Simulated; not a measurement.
# Pb on Ti(0001), fcc start, 2x2 cell: photoemission fingerprints, part 3 of 7

Aim: how the adsorbate changes the work function, the valence spectrum and the core levels in Pb on Ti(0001), fcc start, 2x2 cell.

DFT, PBE, plane-wave PAW, default files, scalar-relativistic.

So far, work function, upper face (eV): step 2 (the clean face) 4.41; step 3 (relaxation) 4.40.

## Step 4: Bands by layer

The main run: bands along the zone's path, each state's share in the top and middle regions, the DOS and the planar potential. The cell holds 4 small cells, so the bands are unfolded.

The input, input.yaml:

```yaml
crystal:
  lattice:
    - [5.88, 0.0, 0.0]
    - [2.94, 5.0922293743, 0.0]
    - [0.0, 0.0, 23.825]
  atoms:
    - { symbol: Pb, position: [0.3341184431, 0.3323022707, 0.7064581186] }
    - { symbol: Ti, position: [0.000254917, -0.0003698064, 0.6119324189] }
    - { symbol: Ti, position: [0.4943913973, 0.0114089757, 0.6039557476] }
    - { symbol: Ti, position: [0.0121902094, 0.4936761168, 0.6040048443] }
    - { symbol: Ti, position: [0.4943456887, 0.4937011883, 0.6039935137] }
    - { symbol: Ti, position: [0.8362520915, 0.3276669778, 0.5144904126] }
    - { symbol: Ti, position: [0.3335311985, 0.3330548061, 0.5090917302] }
    - { symbol: Ti, position: [0.8362835379, 0.8356549605, 0.5144725148] }
    - { symbol: Ti, position: [0.328206229, 0.8356769805, 0.5144657575] }
    - { symbol: Ti, position: [0.0, 0.0, 0.412381952] }
    - { symbol: Ti, position: [0.5, 0.0, 0.412381952] }
    - { symbol: Ti, position: [0.0, 0.5, 0.412381952] }
    - { symbol: Ti, position: [0.5, 0.5, 0.412381952] }
    - { symbol: Ti, position: [0.833333333, 0.333333333, 0.314795383] }
    - { symbol: Ti, position: [0.333333333, 0.333333333, 0.314795383] }
    - { symbol: Ti, position: [0.833333333, 0.833333333, 0.314795383] }
    - { symbol: Ti, position: [0.333333333, 0.833333333, 0.314795383] }
kpoints:
  mp_grid: { grid: [6, 6, 1] }
scf:
  occupations: { method: fermi_dirac, width: 0.05 }
  n_extra_bands: 20
hamiltonian:
  xc: pbe
  pseudopotentials: { kind: paw }
output:
  forces: true
  write_potential: true
  volumetric_format: []
  efg: { contact_densities: true }
  dos:
    projected:
      site_lists:
        adsorbate: [0]
        layer_1: [1, 2, 3, 4]
        layer_2: [5, 6, 7, 8]
        layer_3: [9, 10, 11, 12]
        other_layers: [13, 14, 15, 16]
    de: 0.05
    e_range: [-30, 12]
    method: { smearing: { sigma: 0.15, scheme: gaussian } }
  eigenstates:
    kpoints:
      - [0.33333333, -0.33333333, 0.0]
      - [0.25, -0.375, 0.0]
      - [0.16666667, -0.41666667, 0.0]
      - [0.08333333, -0.45833333, 0.0]
      - [0.0, 0.5, 0.0]
      - [-0.08333333, 0.45833333, 0.0]
      # [... 29 more points ...]
      - [0.25, 0.5, 0.0]
      - [0.29166667, -0.41666667, 0.0]
    e_range: [-8.0, 4.0]
    unfold:
      supercell_matrix: [[2, 0, 0], [0, 2, 0], [0, 0, 1]]
      layers:
        axis: 3
        edges: [0.146905, 0.437903, 0.438003, 0.563231, 0.563331, 0.874347]
efield:
  axis: 3
  dipole_correction: true
```

The run is started by

```console
$ dft run input.yaml --threads 8 --pin off --max-ram 20480MiB --backend cpu --events-out ev --progress --plain --runs-dir out
```

Numbers of over 12 decimals in the logs are rounded to 6 here.

The log of the run:

```text
[...]
Pb: output.efg is read without spin–orbit coupling, which moves field gradients at and beside such atoms by some per cent and up to a factor of two; PAW files take it under magnetization.noncollinear and magnetization.spin_orbit
[...]
Crystal: 17 atoms, lattice volume = 713.376 Å³
Basis set: ecut = 420 eV, 13915 PW (Γ), exchange–correlation on 80×80×320 points (8 copies of the dense FFT grid, shifted against one another)
Bands: 123, of which v1, the nominal top of the filled ones, is band 103 counted from 1 (102 counted from 0)
Symmetry: 1 space group operations
[...]
k-points: 20 of 36 (time reversal used)
[...]
SCF iter   1: F=—  HF=-51894.641132 eV  |F-HF|=—  |Δ(HF+E_count)|=         —  Δρ=7.99e-3  dr2=5.94e0  ethr=1.77e-3  p=-0.032 e·Å  D=-8.24e-3 V/Å  ΔV_dip=0.20 eV  dr2_dipole=2.23e0  V_vac-E_F(+/−)=4.38/4.19 eV  ⟨swp⟩=9.6  Hψ=11690  notcnv=0
[...]
SCF iter  10: F=-51894.584963 eV  HF=-51894.584963 eV  |F-HF|=6.91e-10  |Δ(HF+E_count)|=   5.43e-8  Δρ=1.15e-6  dr2=2.20e-8  ethr=4.85e-11  p=0.010 e·Å  D=2.44e-3 V/Å  ΔV_dip=-0.06 eV  dr2_dipole=5.03e-10  V_vac-E_F(+/−)=4.40/4.46 eV  ⟨swp⟩=17.6  Hψ=18359  notcnv=0
WARN: efield: at this solve's end the planar-averaged density reaches 1.45e-5 e/Å³ inside the ramp window [0.9187, 0.1026] (bound 1e-5 e/Å³); the window's nearer edge stands 5.06 Å from this solve's nearest atom along the axis. Its work functions, free energy, forces, stress, dipole, levels and responses can be off, and this figure does not tell by how much. A short vacuum, a low `basis.ecutwfc` or `basis.ecutrho_ratio` and negative occupations (`scf.occupations.method`) can put density there. See the manual's quickstart, § The vacuum guard
SCF 1 converged in 10 iterations: F = -51894.584963 eV  dr2 = 2.20e-8
[...]
efield: sawtooth ramp at fractional position 0.9606 (kept from the solve that this one continues, or follows in the run), width 0.1000; the density the first Hamiltonian is built on has a dipole p = 0.010 e·Å; the dipole correction subtracts the counter field D = 2.44e-3 V/Å, which shifts the + side's vacuum level by -0.06 eV against the − side's; the planar-averaged density in the ramp window peaks in size at 1.5e-5 e/Å³
[...]
SCF converged after 10 iterations
Free energy (F): -51894.584963 eV
[...]
Internal energy: -51894.354668 eV  (E = F + TS)
E sigma→0 (E₀):  -51894.469815 eV
Entropy (-TS):   -0.230296 eV (-13.547 meV/atom)
Fermi energy:    3.257865 eV
Dipole field:    D = 0.002421 V/Å  (p = 0.009543 e·Å, saw-weighted, corrected)
Work function:   Φ+ = 4.3992 eV   Φ− = 4.4567 eV
[...]
Vacuum region:   at the solve's end the planar-averaged density reaches 1.45e-5 e/Å³ inside the ramp window [0.9187, 0.1026] (bound 1e-5 e/Å³)
[...]
--- Forces (eV/Å), atoms counted from 1 ---
  atom   1  Pb    -0.00036679     0.00105286     0.00410015
  atom   2  Ti     0.00036879     0.00019418    -0.00139422
  atom   3  Ti    -0.00004843    -0.00012845     0.00239271
  atom   4  Ti    -0.00172028     0.00088807     0.00230933
  atom   5  Ti     0.00095760     0.00059392     0.00170613
  atom   6  Ti    -0.00010447    -0.00067189    -0.00146254
  atom   7  Ti     0.00023463     0.00080557    -0.00280166
  atom   8  Ti     0.00056936     0.00052934    -0.00119973
  atom   9  Ti    -0.00086100     0.00033058    -0.00061530
  atom  10  Ti     0.00012285    -0.00030951    -0.35679389
  atom  11  Ti     0.00025537    -0.09716092    -0.63578422
  atom  12  Ti    -0.08343012     0.04738735    -0.63454988
  atom  13  Ti     0.08377094     0.04739920    -0.63479191
  atom  14  Ti     0.00003666     0.02730113     0.57452271
  atom  15  Ti     0.00006263    -0.00023714     0.53561822
  atom  16  Ti    -0.02393718    -0.01396234     0.57442311
  atom  17  Ti     0.02408853    -0.01401215     0.57440838
  max |Σ_I F_I| component: 8.74e-5 eV/Å
--- PAW observables at the nuclei: V_zz in 10²¹ V/m², potentials from the cell's mean, atoms counted from 1 ---
  atom   1  Pb V_zz =   -65.360485   η = 0.0018   by run symmetry: allowed
            electrostatic potential = -17470.602485 V   contact ρ = 16532337.956169 e/Å³
  atom   2  Ti V_zz =    +4.736095   η = 0.0038   by run symmetry: allowed
            electrostatic potential = -2520.572169 V   contact ρ = 56791.024326 e/Å³
  atom   3  Ti V_zz =    +4.372277   η = 0.6918   by run symmetry: allowed
            electrostatic potential = -2520.973420 V   contact ρ = 56791.631339 e/Å³
  atom   4  Ti V_zz =    +4.377160   η = 0.6948   by run symmetry: allowed
            electrostatic potential = -2520.971598 V   contact ρ = 56791.626645 e/Å³
  atom   5  Ti V_zz =    +4.376385   η = 0.6936   by run symmetry: allowed
            electrostatic potential = -2520.972023 V   contact ρ = 56791.627667 e/Å³
  atom   6  Ti V_zz =    +2.218319   η = 0.3583   by run symmetry: allowed
            electrostatic potential = -2521.100560 V   contact ρ = 56791.666949 e/Å³
  atom   7  Ti V_zz =    +1.490738   η = 0.0042   by run symmetry: allowed
            electrostatic potential = -2521.217075 V   contact ρ = 56792.176828 e/Å³
  atom   8  Ti V_zz =    +2.217436   η = 0.3585   by run symmetry: allowed
            electrostatic potential = -2521.100847 V   contact ρ = 56791.669615 e/Å³
  atom   9  Ti V_zz =    +2.217698   η = 0.3586   by run symmetry: allowed
            electrostatic potential = -2521.100897 V   contact ρ = 56791.670107 e/Å³
  atom  10  Ti V_zz =    +1.263251   η = 0.0016   by run symmetry: allowed
            electrostatic potential = -2521.032851 V   contact ρ = 56791.159294 e/Å³
  atom  11  Ti V_zz =    +1.347697   η = 0.1042   by run symmetry: allowed
            electrostatic potential = -2521.063364 V   contact ρ = 56791.330171 e/Å³
  atom  12  Ti V_zz =    +1.344091   η = 0.1037   by run symmetry: allowed
            electrostatic potential = -2521.063291 V   contact ρ = 56791.329216 e/Å³
  atom  13  Ti V_zz =    +1.345287   η = 0.1040   by run symmetry: allowed
            electrostatic potential = -2521.063277 V   contact ρ = 56791.329400 e/Å³
  atom  14  Ti V_zz =    +2.278891   η = 0.0101   by run symmetry: allowed
            electrostatic potential = -2520.699827 V   contact ρ = 56791.882934 e/Å³
  atom  15  Ti V_zz =    +2.486498   η = 0.0004   by run symmetry: allowed
            electrostatic potential = -2520.690494 V   contact ρ = 56791.914718 e/Å³
  atom  16  Ti V_zz =    +2.279636   η = 0.0103   by run symmetry: allowed
            electrostatic potential = -2520.699801 V   contact ρ = 56791.882757 e/Å³
  atom  17  Ti V_zz =    +2.279934   η = 0.0103   by run symmetry: allowed
            electrostatic potential = -2520.699796 V   contact ρ = 56791.882688 e/Å³
--- Band table (eV; the first three rows and the last of 20) ---
  k-point 0: bands = [... 99 lower, 3.4141, 3.5229, 3.5234, 3.5940, 3.7095, 3.8313, 3.8997, 3.9003, ... 16 higher]
  k-point 1: bands = [... 99 lower, 3.3175, 3.4449, 3.4542, 3.4750, 3.5724, 3.6354, 3.7359, 3.8217, ... 16 higher]
  k-point 2: bands = [... 99 lower, 3.0443, 3.1955, 3.2499, 3.2535, 3.2993, 3.3800, 3.4569, 3.5071, ... 16 higher]
  k-point 19: bands = [... 99 lower, 2.7753, 2.9499, 2.9578, 3.0502, 3.1317, 3.2099, 3.2701, 3.3640, ... 16 higher]
```

It took 2.1 min on 8 threads of Arm Neoverse V2, shared host; peak memory 5.4 GiB; 16 min of CPU time.

The column dr2 measures how far the density is from self-consistency, as an energy; F and HF (Harris–Foulkes) agree once it is small.

This step gave:

- Fermi energy: 3.258 eV
- share of occupied states in no projected shell: 0.0279 of the occupied states in the window
- DOS at the Fermi level: 27.55 states/eV/cell

A(k,E), total over k along the path and E. Zero: Fermi level.

Ten even steps from '_' (0.0 eV⁻¹) to '@' (13.5 eV⁻¹), each cell a mean:
```
____..::--::::::::--**%%@@@@##==--------==--::::::::--..____
------::::::--::--======--======--::::::........::::--====--
++====::......::--::::::::::::::----::::............::--==++
..::::----------::::....____..::::::::..................::..
--------====--::..______________..::::::::::::::::::::::----
**==--::::::::______________________..::::::::::::::::--++**
::----::....__..____________________..............::------::
____..::......__..______________....__....::::--------..____
________..____..__....________..__....__..::----::..________
__________..__________......____..____......________________
____________________..______....____..__..__________________
____________..__________....______..__..____________________
________________________________..__________________________
____________________..______....__..________________________
________________________....____..__________________________
__________________..__________..____________________________
____________________..........______________________________
____________________________________________________________
____________________________________________________________
____________________________________________________________
____________________________________________________________
____________________________________________________________
```
Columns: k along the path (Å⁻¹) from 0 to 3.37; rows upwards: E (eV) from -7.7 to 0.876.

A(k,E), top over k along the path and E. Zero: Fermi level.

Values in eV⁻¹, 12 rows by 16 columns, each cell a mean:
```
1.01 1.09 1.11 1.03 1.20 1.92 2.51 2.35 1.56 1.09 1.07 0.92 0.74 0.95 1.26 1.01
1.58 1.13 0.59 0.77 0.87 0.81 0.70 0.74 0.84 0.88 0.76 0.80 0.87 0.88 1.09 1.58
1.07 1.41 1.67 1.18 0.76 0.30 0.16 0.19 0.50 0.94 0.99 0.64 0.50 0.58 0.89 1.03
0.92 0.80 0.59 0.53 0.33 0.13 0.08 0.09 0.17 0.35 0.54 0.70 0.67 0.87 1.07 0.95
0.09 0.21 0.42 0.36 0.37 0.29 0.17 0.23 0.32 0.43 0.47 0.76 0.92 0.67 0.24 0.09
0.03 0.03 0.15 0.33 0.26 0.39 0.33 0.35 0.39 0.22 0.36 0.17 0.07 0.05 0.04 0.03
0.02 0.02 0.03 0.15 0.29 0.12 0.30 0.21 0.18 0.27 0.12 0.02 0.03 0.02 0.02 0.02
0.01 0.01 0.01 0.04 0.14 0.29 0.29 0.30 0.21 0.12 0.02 0.02 0.02 0.02 0.01 0.01
0.01 0.01 0.01 0.01 0.06 0.12 0.07 0.09 0.12 0.02 0.01 0.01 0.01 0.01 0.01 0.01
0.00 0.00 0.01 0.01 0.01 0.03 0.10 0.07 0.01 0.01 0.01 0.01 0.01 0.01 0.00 0.00
0.01 0.01 0.01 0.01 0.01 0.01 0.01 0.01 0.01 0.01 0.01 0.00 0.00 0.00 0.01 0.01
0.03 0.03 0.04 0.05 0.06 0.04 0.00 0.01 0.06 0.06 0.04 0.01 0.00 0.01 0.02 0.03
```
Columns: k along the path (Å⁻¹) from 0 to 3.37; rows upwards: E (eV) from -7.7 to 0.876.

A(k,E), middle over k along the path and E. Zero: Fermi level.

Values in eV⁻¹, 12 rows by 16 columns, each cell a mean:
```
0.35 0.55 1.02 1.08 1.09 1.82 2.58 2.37 1.40 1.10 1.28 1.03 0.86 0.94 0.60 0.36
0.98 0.99 0.60 0.60 0.87 0.80 0.50 0.60 0.91 0.78 0.57 0.43 0.35 0.52 1.01 0.97
1.73 1.31 1.33 1.08 0.61 0.15 0.07 0.09 0.30 0.77 0.89 0.85 0.93 0.95 1.11 1.70
1.61 1.52 0.80 0.58 0.29 0.05 0.04 0.04 0.08 0.42 0.59 0.59 0.45 0.68 1.56 1.62
0.09 0.39 0.64 0.35 0.40 0.41 0.19 0.29 0.45 0.40 0.49 1.03 1.48 1.29 0.44 0.09
0.03 0.04 0.38 0.37 0.20 0.30 0.40 0.35 0.28 0.18 0.53 0.42 0.12 0.07 0.04 0.03
0.02 0.02 0.05 0.41 0.26 0.09 0.18 0.13 0.15 0.34 0.35 0.03 0.02 0.02 0.02 0.02
0.01 0.01 0.01 0.14 0.42 0.27 0.27 0.28 0.26 0.45 0.03 0.01 0.01 0.01 0.01 0.01
0.01 0.01 0.01 0.01 0.22 0.50 0.19 0.31 0.51 0.04 0.01 0.01 0.01 0.01 0.01 0.01
0.00 0.00 0.00 0.01 0.01 0.12 0.46 0.32 0.04 0.01 0.01 0.00 0.01 0.00 0.00 0.00
0.00 0.00 0.00 0.00 0.01 0.01 0.02 0.02 0.01 0.01 0.00 0.00 0.00 0.00 0.00 0.00
0.00 0.00 0.00 0.00 0.00 0.01 0.01 0.01 0.01 0.00 0.00 0.00 0.00 0.00 0.00 0.00
```
Columns: k along the path (Å⁻¹) from 0 to 3.37; rows upwards: E (eV) from -7.7 to 0.876.

A(k,E), bottom over k along the path and E. Zero: Fermi level.

Ten even steps from '0' (0.00 eV⁻¹) to '9' (6.21 eV⁻¹), each cell a mean:
```
001222122369997433334321233200
443222223454444542222222223554
554211133333233333332100012345
122444443210001123210000001121
333345310000000001222221222233
542111100000000000012222222345
123210010000000000111111123321
000210101000000011011233332100
000011010110000101001222210000
000001100001110010011100000000
000000000010001100100000000000
000000000000110001000000000000
000000000000000010000000000000
000000000010001100000000000000
000000000001110000000000000000
000000000100000100000000000000
000000000001111000000000000000
000000000000000000000000000000
000000000000000000000000000000
000000000000000000000000000000
000000000000000000000000000000
000000000000000000000000000000
```
Columns: k along the path (Å⁻¹) from 0 to 3.37; rows upwards: E (eV) from -7.7 to 0.876.

Peaks of A(k,E) at the labelled points: for each region the eleven nearest the zero at most, each over 6 % of that point's highest, less those above the energy where the solved bands run out; weight and spread sum the levels within three half widths or 0.3 eV, so near peaks share levels. Peaks of the spectral function, the first 40 of 90 rows:

| point | weight on | E (eV) | A (1/eV) | weight near the peak | rms spread of levels (eV) |
| --- | --- | --- | --- | --- | --- |
| K | total | -1.56 | 4.984 | 2.978 | 0.125 |
| K | total | -1.24 | 11.68 | 4.354 | 0.083 |
| K | total | -0.72 | 6.08 | 2.175 | 0.128 |
| K | total | -0.04 | 10.62 | 3.929 | 0.106 |
| K | total | 0.26 | 8.505 | 4.378 | 0.134 |
| K | total | 0.96 | 0.878 | 0.322 | 0.161 |
| K | top | -1.56 | 1.536 | 0.835 | 0.138 |
| K | top | -1.28 | 2.118 | 1.159 | 0.188 |
| K | top | -1.06 | 1.381 | 0.964 | 0.173 |
| K | top | -0.8 | 0.875 | 0.476 | 0.156 |
| K | top | -0.48 | 0.993 | 0.331 | 0.137 |
| K | top | -0.02 | 3.947 | 1.184 | 0.116 |
| K | top | 0.28 | 3.007 | 1.278 | 0.146 |
| K | top | 0.72 | 0.514 | 0.215 | 0.188 |
| K | middle | -1.56 | 2.227 | 1.039 | 0.138 |
| K | middle | -1.22 | 4.872 | 1.599 | 0.065 |
| K | middle | -0.8 | 1.898 | 0.643 | 0.125 |
| K | middle | -0.06 | 2.461 | 0.657 | 0.069 |
| K | middle | 0.26 | 0.851 | 0.368 | 0.156 |
| K | bottom | -1.24 | 4.969 | 1.916 | 0.073 |
| K | bottom | -0.72 | 4.028 | 1.052 | 0.064 |
| K | bottom | -0.04 | 4.553 | 2.093 | 0.098 |
| K | bottom | 0.1 | 5.443 | 2.828 | 0.131 |
| K | bottom | 0.26 | 4.682 | 2.325 | 0.112 |
| Γ | total | -5.72 | 3.9 | 0.984 | 0 |
| Γ | total | -4.7 | 3.877 | 0.969 | 0 |
| Γ | total | -3.5 | 3.919 | 0.963 | 0 |
| Γ | total | -2.78 | 3.945 | 0.98 | 0.029 |
| Γ | total | -0.14 | 4.31 | 1.927 | 0.176 |
| Γ | total | 0.16 | 4.127 | 2.731 | 0.245 |
| Γ | total | 0.72 | 17.08 | 7.961 | 0.121 |
| Γ | top | -5.72 | 0.365 | 0.09 | 0 |
| Γ | top | -4.7 | 0.974 | 0.244 | 0 |
| Γ | top | -3.5 | 1.316 | 0.326 | 0 |
| Γ | top | -2.78 | 0.853 | 0.214 | 0.052 |
| Γ | top | -0.3 | 1.07 | 0.287 | 0.056 |
| Γ | top | 0.16 | 1.31 | 0.414 | 0.16 |
| Γ | top | 0.64 | 4.369 | 2.078 | 0.112 |
| Γ | top | 0.82 | 4.319 | 2.402 | 0.169 |
| Γ | middle | -5.72 | 1.822 | 0.462 | 0 |

The DOS has structure finer than the step of the table below, so its rows give means over 1 eV, whole bins alone (the curve runs from -18.4 to 0.675 eV). Peaks (eV: height): total -16.4: 31.0, -7.9: 6.87, -0.8: 31.4; Ti 3d -0.8: 26.6; Ti 4s -4.5: 3.37, -3.6: 4.68, -2.9: 6.48, -2.4: 5.30; Ti 4p* -0.7: 1.68, 0.2: 2.29; Pb 6p -1.1: 1.72, -0.3: 2.07.

* holds the states left over by the projection beside any projected weight of its own. Table of DOS by E, zero at the Fermi level; means over each step; values in states/eV/cell:

| E (eV) | total | Ti 3d | Ti 4s | Ti 4p* | Pb 6p | Pb 6s | Pb 5d |
| --- | --- | --- | --- | --- | --- | --- | --- |
| -17 | 1.80 | 0.00158 | 8.8e-4 | 1.5e-4 | 2.9e-5 | 0 | 1.80 |
| -16 | 8.20 | 0.00955 | 0.00507 | 9.6e-4 | 1.7e-4 | 0 | 8.18 |
| -15 | 0 | 0 | 0 | 0 | 0 | 0 | 0 |
| -14 | 0 | 0 | 0 | 0 | 0 | 0 | 0 |
| -13 | 0 | 0 | 0 | 0 | 0 | 0 | 0 |
| -12 | 0 | 0 | 0 | 0 | 0 | 0 | 0 |
| -11 | 0 | 0 | 0 | 0 | 0 | 0 | 0 |
| -10 | 0 | 0 | 0 | 0 | 0 | 0 | 0 |
| -9 | 0 | 0 | 0 | 0 | 0 | 1.2e-5 | 0 |
| -8 | 2.00 | 0.0810 | 0.245 | 0.0105 | 0.00783 | 1.65 | 4.2e-4 |
| -7 | 3.5e-4 | 0 | 3.9e-5 | 0 | 0 | 2.9e-4 | 0 |
| -6 | 0.248 | 0.00109 | 0.239 | 0.00314 | 2.8e-4 | 0.00448 | 0 |
| -5 | 1.42 | 0.0344 | 1.33 | 0.0302 | 0.00384 | 0.0220 | 9.2e-5 |
| -4 | 3.11 | 0.282 | 2.68 | 0.0904 | 0.0219 | 0.0362 | 4.1e-4 |
| -3 | 6.30 | 2.22 | 3.77 | 0.178 | 0.0955 | 0.0446 | 9.7e-4 |
| -2 | 17.5 | 12.9 | 3.78 | 0.464 | 0.332 | 0.0354 | 0.00270 |
| -1 | 25.2 | 21.3 | 1.40 | 1.12 | 1.25 | 0.0568 | 0.00399 |
| 0 | 28.2 | 23.9 | 1.50 | 1.84 | 0.904 | 0.0249 | 0.00185 |

Sums over each group's atoms; a table of it gives point samples, which can step over narrow peaks. DOS of the group against E, zero at the Fermi level; 7 of 11 lines; values in states/eV:

| E (eV) | other layers: Ti 3d | layer 1: Ti 3d | layer 3: Ti 3d | layer 2: Ti 3d | other layers: Ti 4s | layer 3: Ti 4s | layer 1: Ti 4s |
| --- | --- | --- | --- | --- | --- | --- | --- |
| -17 | 0 | 0 | 0 | 0 | 0 | 0 | 0 |
| -16 | 0 | 0.00182 | 0 | 0 | 0 | 0 | 9.1e-4 |
| -15 | 0 | 0 | 0 | 0 | 0 | 0 | 0 |
| -14 | 0 | 0 | 0 | 0 | 0 | 0 | 0 |
| -13 | 0 | 0 | 0 | 0 | 0 | 0 | 0 |
| -12 | 0 | 0 | 0 | 0 | 0 | 0 | 0 |
| -11 | 0 | 0 | 0 | 0 | 0 | 0 | 0 |
| -10 | 0 | 0 | 0 | 0 | 0 | 0 | 0 |
| -9 | 0 | 0 | 0 | 0 | 0 | 0 | 0 |
| -8 | 0 | 0.218 | 1.4e-5 | 0.00153 | 1.5e-5 | 4.4e-4 | 0.664 |
| -7 | 0 | 0 | 0 | 0 | 0 | 0 | 0 |
| -6 | 0 | 2.0e-5 | 8.5e-6 | 1.2e-5 | 0.00218 | 0.00615 | 0.00105 |
| -5 | 0.00571 | 0.00787 | 0.00350 | 0.00386 | 0.180 | 0.532 | 0.122 |
| -4 | 0.0259 | 0.0294 | 0.0309 | 0.0295 | 0.416 | 0.327 | 0.320 |
| -3 | 0.440 | 0.492 | 0.601 | 0.621 | 1.35 | 1.33 | 1.34 |
| -2 | 2.69 | 2.96 | 3.93 | 4.10 | 1.30 | 0.820 | 1.20 |
| -1 | 6.11 | 6.33 | 5.07 | 5.73 | 0.451 | 0.230 | 0.445 |
| 0 | 9.17 | 5.26 | 4.88 | 4.14 | 0.932 | 0.253 | 0.351 |

[end of part 3 of 7]

[Logs are printed without paths, hosts, clocks, repeated set-up lines and the standing remarks that a program may print on its own settings, such as how far it seeks lower states.]

[Hosts, paths, dates, database ids (printed as entryN), source tags and the programs' standing remarks are cut or masked in the printed files.]

[Maps of the electrostatic potential energy from the program leave out the sawtooth potential of an applied field or a dipole correction, so their vacuum need not be flat; work functions include it.]
